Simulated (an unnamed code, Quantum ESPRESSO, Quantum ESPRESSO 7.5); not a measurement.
**honeycomb GaN, 1 layer: simulated STM images**

Wanted: constant-height and constant-current maps of honeycomb GaN, 1 layer.

Program: Quantum ESPRESSO 7.5. Level of theory: plane-wave DFT, PBE, GBRV ultrasoft pseudopotentials (geometry and cross-check by the unnamed code with PAW datasets; geometry under PBE). Results are calculated unless marked as measured.

## 1. The starting structure

The cell holds 2 atoms: 1 N and 1 Ga. Cell: a = 3.210 Å, b = 3.210 Å, c = 16.000 Å, α = 90.0°, β = 90.0°, γ = 120.0°. It derives from GaN. Vacuum lies along c.

This sheet is a model structure: its symmetry is held, and its stability is not tested here.

## 2. Geometry from the unnamed code

The geometry comes first, from a plane-wave PAW code, so that the later runs on this slab share one structure.

input.yaml

```yaml
crystal:
  lattice:
    - [3.21, 0.0, 0.0]
    - [-1.605, 2.7799415461, 0.0]
    - [0.0, 0.0, 16.0]
  atoms:
    - { symbol: "N", position: [0.6666666667, 0.3333333333, 0.5] }
    - { symbol: Ga, position: [0.3333333333, 0.6666666667, 0.5] }
kpoints:
  mp_grid: { grid: [12, 12, 1] }
hamiltonian:
  xc: pbe
scf:
  occupations: { method: fermi_dirac, width: 0.05 }
  convergence: { dr2_threshold: 1.0e-08 }
relax:
  f_tol: 0.02
output:
  write_potential: true
  write_density: true
  volumetric_format: npy
```

Command:

```sh
dft run input.yaml --threads 2 --pin off --max-ram 4096MiB --backend cpu --events-out ev --progress --plain --runs-dir out
```

Numbers of over 12 decimals in the logs are rounded to 6 here.

The program printed:

```text
Engine: dft, aarch64-unknown-linux-gnu
Pseudopotentials: kind: paw
Pseudopotential: N, paw, valence charge 5, recommended cutoff 420 eV (normal), N.paw
Pseudopotential: Ga, paw, valence charge 13, recommended cutoff 420 eV (normal), Ga.paw
Functional definition: PBE
  parameter kappa = 0.804
  parameter beta = 0.066725
  exchange = pbe_x(kappa = kappa, mu = beta*pi^2/3)
  correlation = pbe_c(beta = beta)
Crystal: 2 atoms, lattice volume = 142.778 Å³
Basis set: ecut = 420 eV, 2825 PW (Γ), exchange–correlation on 48×48×216 points (8 copies of the dense FFT grid, shifted against one another)
Bands: 13, of which v1, the nominal top of the filled ones, is band 9 counted from 1 (8 counted from 0)
Symmetry: 12 space group operations
Space group: P-6m2 (ITA 187), of the structure as read, at distance tolerance 5.2e-5 Å
k-points: 19 of 144 (time reversal used)
Non-local potential: N, projectors of the file, l = 0: 2, l = 1: 2, l = 2: 1
Non-local potential: Ga, projectors of the file, l = 0: 2, l = 1: 2, l = 2: 3, l = 3: 1
PAW form: soft (Blöchl's): semilocal exchange-correlation on the pseudo side does not see the compensation charge
PAW one-centre angular grid: N, 110 points (default); XC on 64 Gauss nodes
PAW one-centre angular grid: Ga, 590 points (default); XC on 64 Gauss nodes
Initial density: superposition of atomic densities (neutral atoms: chi_scale 0, normalization atom), corrected by the library's trained network
Initial wavefunctions: pseudopotential atomic-orbital guess
Functional: x = pbe(κ = 0.804, μ = 0.219515), c = pbe(β = 0.066725)
SCF iter   1: F=—  HF=-4167.205871 eV  |F-HF|=—  |Δ(HF+E_count)|=         —  Δρ=2.24e-3  dr2=6.07e-3  ethr=1.77e-3  ⟨swp⟩=5.9  Hψ=1445  notcnv=0
preconditioner: auto → none  [insulator: Δε(μ)=2.101 eV  Ē_g=16.026 eV  σ=0.050 eV  W_gap=1.00  n_scr=8 (ndim 8)  ℏωp=13.2 eV  f_vac=0.749  D(μ)=0.00/eV (n_scr^D=0)  ε∞_Penn≈1.7]
SCF iter   2: F=—  HF=-4167.206439 eV  |F-HF|=—  |Δ(HF+E_count)|=   5.68e-4  Δρ=1.36e-3  dr2=2.60e-3  ethr=3.37e-5  ⟨swp⟩=2.1  Hψ=648  notcnv=0
SCF iter   3: F=—  HF=-4167.206150 eV  |F-HF|=—  |Δ(HF+E_count)|=   2.89e-4  Δρ=5.00e-4  dr2=2.02e-4  ethr=1.44e-5  ⟨swp⟩=2.1  Hψ=368  notcnv=0
SCF iter   4: F=—  HF=-4167.206473 eV  |F-HF|=—  |Δ(HF+E_count)|=   3.23e-4  Δρ=6.13e-5  dr2=3.98e-6  ethr=1.12e-6  ⟨swp⟩=2.0  Hψ=417  notcnv=0
SCF iter   5: F=—  HF=-4167.206462 eV  |F-HF|=—  |Δ(HF+E_count)|=   1.07e-5  Δρ=2.19e-5  dr2=4.31e-7  ethr=2.21e-8  ⟨swp⟩=2.0  Hψ=466  notcnv=0
SCF iter   6: F=—  HF=-4167.206465 eV  |F-HF|=—  |Δ(HF+E_count)|=   2.65e-6  Δρ=6.46e-6  dr2=5.39e-8  ethr=2.39e-9  ⟨swp⟩=2.0  Hψ=470  notcnv=0
SCF iter   7: F=-4167.206465 eV  HF=-4167.206465 eV  |F-HF|=1.23e-10  |Δ(HF+E_count)|=   5.17e-8  Δρ=1.85e-6  dr2=4.03e-9  ethr=5.56e-11  ⟨swp⟩=8.4  Hψ=1497  notcnv=0
SCF 1 converged in 7 iterations: F = -4167.206465 eV  dr2 = 4.03e-9
  greatest PAW one-centre occupation: 0.996 electrons in one spin orbital (limit 2), on the Ga atom at site 1 (counted from 0), in its partial waves of l = 2
relax step   1: F+E_penalty+E_count = -4167.20646507 eV  Δ(F+E_penalty+E_count) = +0.000e0 eV  max|allowed force component| = 1.295e-16 eV/Å  Δτ_max = 0.0000 Å  (7 SCF iters, accepted)
NSCF: frozen V_eff on 19 k-points
the band table was solved once a step of the walk had ended and its energy, with any forces and stress, was formed, with the checks that follow a solve (2358 applications of the Hamiltonian). They found nothing against the state; the energy, forces and stress were not computed again (output.eigenvalues in the input reference)
WARN: The output density's exchange-correlation potential varies sharply where the density is thin. Do not read a vacuum level from v_tot or v_xc, or from such a field of the output density. On a cell that repeats whose density bears no net charge and no dipole along the vacuum's axis use v_es (v_loc + v_h of the components); under efield.dipole_correction with no amplitude use v_es + v_field, which holds any externa [...]
SCF converged after 7 iterations
Free energy (F): -4167.206465 eV
Harris-Foulkes:  -4167.206465 eV  (|F-HF|=1.23e-10)
Internal energy: -4167.206465 eV  (E = F + TS)
E sigma→0 (E₀):  -4167.206465 eV
Fermi energy:    -1.839105 eV
--- Per-component energies (eV) ---
  E_band       = -227.211377
  E_kinetic    = 244.575025
  E_local      = -9092.773633  (includes V_loc(G=0)·N_el)
  E_nonlocal   = 472.862253
  E_hartree    = 4357.277737
  E_xc         = -127.721393
  E_vxc        = -132.459615  (∫ρ·V_xc dr)
  E_paw        = -2118.365262  (= ΣΔE_a)
  E_vpaw       = -433.969333  (= ΣTr[D̂ρ^β])
  E_aug_tail   = -0.000045  (compensation charges beyond the density's cutoff)
  E_ewald      = 2096.938853
  E_smearing   = -0.000000  (= −TS)
  E_closure    = 0.000000  (closes the sum)
  Σ components = -4167.206465   (vs F -4167.206465, Δ=0.00e0)
--- Forces (eV/Å), atoms counted from 1 ---
  atom   1  N     -0.00000000     0.00000000     0.00000000
  atom   2  Ga     0.00000000    -0.00000000     0.00000000
  max |Σ_I F_I| component: 7.40e-17 eV/Å
--- Band table (eV; the first three rows and the last of 19) ---
  k-point 0: bands = [... 5 lower, -15.4148, -5.5280, -3.2488, -3.2488, -0.7881, 1.8469, 2.1063, 3.1406]
  k-point 1: bands = [... 5 lower, -15.3774, -5.4183, -3.8740, -3.3907, -0.3296, 1.9381, 2.2741, 3.3065]
  k-point 2: bands = [... 5 lower, -15.2597, -5.1126, -5.1006, -3.7565, 0.4587, 2.1749, 2.7376, 3.7678]
  k-point 18: bands = [... 5 lower, -13.8815, -8.5048, -7.2035, -2.9538, 2.1214, 4.4407, 5.9251, 6.3944]
--- Relaxed structure (1 steps of the walk, 1 accepted, 0 SCFs on fresh bases) ---
  F+E_penalty+E_count = -4167.20646507 eV   max|allowed force component| = 1.295e-16 eV/Å
  atoms:
    - { symbol: N, position: [0.666667, 0.333333, 0.5] }
    - { symbol: Ga, position: [0.333333, 0.666667, 0.5] }
```

Elapsed: 2.6 s, on 2 threads of Arm Neoverse V2, shared host; peak memory 0.39 GiB; 4.5 s of CPU time.

The forces vanish from the start, and no atom moves.

Read from the output:

| Property | Result |
| --- | --- |
| free energy | -4167.2065 eV |
| Fermi energy | -1.839 eV |
| gap by band count | 2.166 eV |
| symmetry operations | 12 |

## 3. SCF with pw.x

Both faces are alike, so no dipole correction is needed.

Level of this step: plane-wave DFT, PBE, GBRV ultrasoft pseudopotentials (Quantum ESPRESSO 7.5).

scf.in

```
&control
  prefix = 'scf'
  outdir = './out'
  pseudo_dir = './pseudo'
  calculation = 'scf'
  tprnfor = .true.
/
&system
  ibrav = 0
  nat = 2
  ntyp = 2
  ecutwfc = 40
  ecutrho = 200
  occupations = 'smearing'
  smearing = 'gaussian'
  degauss = 0.01
/
&electrons
  conv_thr = 1e-07
  mixing_beta = 0.4
  electron_maxstep = 120
  mixing_mode = 'local-TF'
/
ATOMIC_SPECIES
  N   14.0070  n_pbe_v1.2.uspp.F.UPF
  Ga  69.7230  ga_pbe_v1.4.uspp.F.UPF
CELL_PARAMETERS angstrom
  3.20999999997226 0.00000000000000 0.00000000000000
  -1.60499999998613 2.77994154612402 0.00000000000000
  0.00000000000000 0.00000000000000 16.00000000000000
ATOMIC_POSITIONS crystal
  N   0.666666666667 0.333333333333 0.500000000000
  Ga  0.333333333333 0.666666666667 0.500000000000
K_POINTS automatic
  12 12 1 0 0 0
```

Command:

```sh
OMP_NUM_THREADS=1 mpirun -n 2 pw.x -nk 2 -in scf.in > scf.out
```

The program printed:

```text
Program PWSCF v.7.5 starts
[citation notice left out]

     Parallel version (MPI & OpenMP), running on       2 processor cores
     Number of MPI processes:                 2
     Threads/MPI process:                     1

     MPI processes distributed on     1 nodes
[...]
Current dimensions of program PWSCF are:
     Max number of different atomic species (ntypx) = 10
     Max number of k-points (npk) =  40000
     Max angular momentum in pseudopotentials (lmaxx) =  4
     Message from routine setup:
     using ibrav=0 with symmetry is DISCOURAGED, use correct ibrav instead

     K-points division:     npool     =       2
     Subspace diagonalization in iterative solution of the eigenvalue problem:
     a serial algorithm will be used

     G-vector sticks info
     --------------------
     sticks:   dense  smooth     PW     G-vecs:    dense   smooth      PW
     Sum         511     409    121                46103    32857    5635

     Using Slab Decomposition

     bravais-lattice index     =            0
     lattice parameter (alat)  =       6.0660  a.u.
     unit-cell volume          =     963.5123 (a.u.)^3
     number of atoms/cell      =            2
     number of atomic types    =            2
     number of electrons       =        24.00
     number of Kohn-Sham states=           16
     kinetic-energy cutoff     =      40.0000  Ry
     charge density cutoff     =     200.0000  Ry
     scf convergence threshold =      1.0E-07
     mixing beta               =       0.4000
     number of iterations used =            8  local-TF  mixing
     Exchange-correlation=  SLA  PW   PBX  PBC
                           (   1   4   3   4   0   0   0)

     celldm(1)=   6.066021  celldm(2)=   0.000000  celldm(3)=   0.000000
     celldm(4)=   0.000000  celldm(5)=   0.000000  celldm(6)=   0.000000

     crystal axes: (cart. coord. in units of alat)
               a(1) = (   1.000000   0.000000   0.000000 )
               a(2) = (  -0.500000   0.866025   0.000000 )
               a(3) = (   0.000000   0.000000   4.984424 )

     reciprocal axes: (cart. coord. in units 2 pi/alat)
               b(1) = (  1.000000  0.577350 -0.000000 )
               b(2) = (  0.000000  1.154701  0.000000 )
               b(3) = (  0.000000 -0.000000  0.200625 )

     PseudoPot. # 1 for N  read from file:
     ./pseudo/n_pbe_v1.2.uspp.F.UPF
     Pseudo is Ultrasoft + core correction, Zval =  5.0
     Generated by new atomic code, or converted to UPF format
     Using radial grid of  729 points,  4 beta functions with:
                l(1) =   0
                l(2) =   0
                l(3) =   1
                l(4) =   1
     Q(r) pseudized with  8 coefficients,  rinner =    0.900   0.900   0.900

     PseudoPot. # 2 for Ga read from file:
     ./pseudo/ga_pbe_v1.4.uspp.F.UPF
     Pseudo is Ultrasoft + core correction, Zval = 19.0
     Generated by new atomic code, or converted to UPF format
     Using radial grid of  871 points,  6 beta functions with:
                l(1) =   0
                l(2) =   0
                l(3) =   1
                l(4) =   1
                l(5) =   2
                l(6) =   2
     Q(r) pseudized with  8 coefficients,  rinner =    1.250   1.250   1.250
                                                       1.250   1.250

     atomic species   valence    mass     pseudopotential
     N                 5.00    14.00700     N ( 1.00)
     Ga               19.00    69.72300     Ga( 1.00)

     12 Sym. Ops. (no inversion) found

   Cartesian axes

     site n.     atom                  positions (alat units)
         1        N      tau(   1) = (   0.5000000   0.2886751   2.4922118  )
         2        Ga     tau(   2) = (  -0.0000000   0.5773503   2.4922118  )

     number of k points=    19  Gaussian smearing, width (Ry)=  0.0100
                       cart. coord. in units 2pi/alat
        k(    1) = (   0.0000000   0.0000000   0.0000000), wk =   0.0138889
        k(    2) = (   0.0000000   0.0962250   0.0000000), wk =   0.0833333
        k(    3) = (   0.0000000   0.1924501   0.0000000), wk =   0.0833333
        k(    4) = (   0.0000000   0.2886751   0.0000000), wk =   0.0833333
        k(    5) = (   0.0000000   0.3849002   0.0000000), wk =   0.0833333
        k(    6) = (   0.0000000   0.4811252   0.0000000), wk =   0.0833333
        k(    7) = (   0.0000000  -0.5773503   0.0000000), wk =   0.0416667
        k(    8) = (   0.0833333   0.1443376   0.0000000), wk =   0.0833333
        k(    9) = (   0.0833333   0.2405626   0.0000000), wk =   0.1666667
        k(   10) = (   0.0833333   0.3367877   0.0000000), wk =   0.1666667
[...]
k(   19) = (   0.3333333   0.5773503   0.0000000), wk =   0.0277778

     Dense  grid:    46103 G-vectors     FFT dimensions: (  27,  27, 144)

     Smooth grid:    32857 G-vectors     FFT dimensions: (  25,  25, 125)

     Initial potential from superposition of free atoms

     starting charge      23.0000, renormalised to      24.0000

     negative rho (up, down):  2.204E-03 0.000E+00
     Starting wfcs are   16 randomized atomic wfcs

     Self-consistent Calculation

     iteration #  1     ecut=    40.00 Ry     beta= 0.40
     Davidson diagonalization with overlap
     ethr =  1.00E-02,  avg # of iterations =  8.4

     negative rho (up, down):  8.193E-03 0.000E+00

     total energy              =    -435.14985166 Ry
     estimated scf accuracy    <       6.72093685 Ry

     iteration #  2     ecut=    40.00 Ry     beta= 0.40
[...]
negative rho (up, down):  1.461E-02 0.000E+00

[...]
total energy              =    -435.46243586 Ry
     estimated scf accuracy    <       0.83012840 Ry

     iteration #  3     ecut=    40.00 Ry     beta= 0.40
[...]
negative rho (up, down):  2.303E-02 0.000E+00

[...]
total energy              =    -435.51839569 Ry
     estimated scf accuracy    <       0.13924363 Ry

     iteration #  4     ecut=    40.00 Ry     beta= 0.40
[...]
negative rho (up, down):  4.230E-02 0.000E+00

[...]
total energy              =    -435.49627787 Ry
     estimated scf accuracy    <       0.05642368 Ry

     iteration #  5     ecut=    40.00 Ry     beta= 0.40
[...]
negative rho (up, down):  3.835E-02 0.000E+00

[...]
total energy              =    -435.49988924 Ry
     estimated scf accuracy    <       0.00601735 Ry

     iteration #  6     ecut=    40.00 Ry     beta= 0.40
[...]
negative rho (up, down):  3.307E-02 0.000E+00

[...]
total energy              =    -435.49822394 Ry
     estimated scf accuracy    <       0.00478371 Ry

     iteration #  7     ecut=    40.00 Ry     beta= 0.40
[...]
negative rho (up, down):  2.113E-02 0.000E+00

[...]
total energy              =    -435.49700695 Ry
     estimated scf accuracy    <       0.00191813 Ry

     iteration #  8     ecut=    40.00 Ry     beta= 0.40
[...]
negative rho (up, down):  1.216E-02 0.000E+00

[...]
total energy              =    -435.49624326 Ry
     estimated scf accuracy    <       0.00268660 Ry

     iteration #  9     ecut=    40.00 Ry     beta= 0.40
[...]
negative rho (up, down):  6.042E-03 0.000E+00

[...]
total energy              =    -435.49640424 Ry
     estimated scf accuracy    <       0.00076025 Ry

     iteration # 10     ecut=    40.00 Ry     beta= 0.40
[...]
negative rho (up, down):  1.215E-03 0.000E+00

[...]
total energy              =    -435.49642717 Ry
     estimated scf accuracy    <       0.00031451 Ry

     iteration # 11     ecut=    40.00 Ry     beta= 0.40
[...]
negative rho (up, down):  5.281E-04 0.000E+00

[...]
total energy              =    -435.49645324 Ry
     estimated scf accuracy    <       0.00002085 Ry

     iteration # 12     ecut=    40.00 Ry     beta= 0.40
[...]
negative rho (up, down):  3.593E-04 0.000E+00

[...]
total energy              =    -435.49645597 Ry
     estimated scf accuracy    <       0.00000249 Ry

     iteration # 13     ecut=    40.00 Ry     beta= 0.40
[...]
negative rho (up, down):  3.301E-04 0.000E+00

[...]
total energy              =    -435.49645505 Ry
     estimated scf accuracy    <       0.00000258 Ry

     iteration # 14     ecut=    40.00 Ry     beta= 0.40
[...]
negative rho (up, down):  3.363E-04 0.000E+00

[...]
total energy              =    -435.49645565 Ry
     estimated scf accuracy    <       0.00000030 Ry

     iteration # 15     ecut=    40.00 Ry     beta= 0.40
[...]
negative rho (up, down):  3.343E-04 0.000E+00

[...]
End of self-consistent calculation

          k = 0.0000 0.0000 0.0000 (  4057 PWs)   bands (ev):

   -95.5637 -95.3625 -95.3625 -18.0028 -16.1336 -16.1336 -15.8217 -15.8217
   -15.1434  -5.3399  -3.0627  -3.0627  -0.5789   2.0080   2.1533   3.1705

          k = 0.0000 0.0962 0.0000 (  4083 PWs)   bands (ev):

   -95.5636 -95.3628 -95.3627 -17.9503 -16.1322 -16.1141 -15.8303 -15.8230
   -15.1103  -5.2301  -3.6852  -3.2047  -0.1244   2.1016   2.3137   3.3434

          k = 0.0000 0.1925 0.0000 (  4091 PWs)   bands (ev):

   -95.5635 -95.3631 -95.3628 -17.8119 -16.1210 -16.0599 -15.8535 -15.8264
   -15.0042  -4.9223  -4.9124  -3.5707   0.6598   2.3457   2.7640   3.8178

          k = 0.0000 0.2887 0.0000 (  4101 PWs)   bands (ev):

   -95.5636 -95.3634 -95.3629 -17.6405 -16.0874 -15.9838 -15.8845 -15.8310
   -14.8065  -6.2773  -4.4248  -4.0293   1.4162   2.5817   3.4326   4.3443

          k = 0.0000 0.3849 0.0000 (  4132 PWs)   bands (ev):

   -95.5637 -95.3639 -95.3631 -17.4980 -16.0340 -15.9146 -15.9054 -15.8357
   -14.5083  -7.5339  -4.4519  -3.8460   2.0460   2.5237   4.2020   4.9191

          k = 0.0000 0.4811 0.0000 (  4124 PWs)   bands (ev):

   -95.5636 -95.3642 -95.3631 -17.4159 -15.9858 -15.9361 -15.8462 -15.8391
   -14.1808  -8.4807  -4.7433  -3.3275   2.1991   2.3997   4.9523   5.8823

[...]
the Fermi energy is    -1.8288 ev

!    total energy              =    -435.49645565 Ry
     estimated scf accuracy    <       0.00000003 Ry
     smearing contrib. (-TS)   =      -0.00000000 Ry
     internal energy E=F+TS    =    -435.49645565 Ry

     The total energy is F=E-TS. E is the sum of the following terms:
     one-electron contribution =   -1276.73913122 Ry
     hartree contribution      =     639.30704874 Ry
     xc contribution           =     -53.95584420 Ry
     ewald contribution        =     255.89147102 Ry

     convergence has been achieved in  15 iterations

     negative rho (up, down):  3.343E-04 0.000E+00

     Forces acting on atoms (cartesian axes, Ry/au):

     atom    1 type  1   force =     0.00000000    0.00000000    0.00000000
     atom    2 type  2   force =     0.00000000    0.00000000    0.00000000

     Total force =     0.000000     Total SCF correction =     0.000001

[...]
=------------------------------------------------------------------------------=
   JOB DONE.
=------------------------------------------------------------------------------=
```

Hardware: 2 MPI ranks.

This step gave:

```
free energy  : -5925.2311 eV
Fermi energy : -1.829 eV
```

(Part 1 of 2 ends here.)

[Logs are printed without paths, hosts, clocks, repeated set-up lines and the standing remarks that a program may print on its own settings, such as how far it seeks lower states.]

[Hosts, paths, dates, database ids (printed as entryN), source tags and the programs' standing remarks are cut or masked in the printed files.]

[Maps of the electrostatic potential energy from the unnamed code leave out the sawtooth potential of an applied field or a dipole correction, so their vacuum need not be flat; planar profiles and work functions include it.]
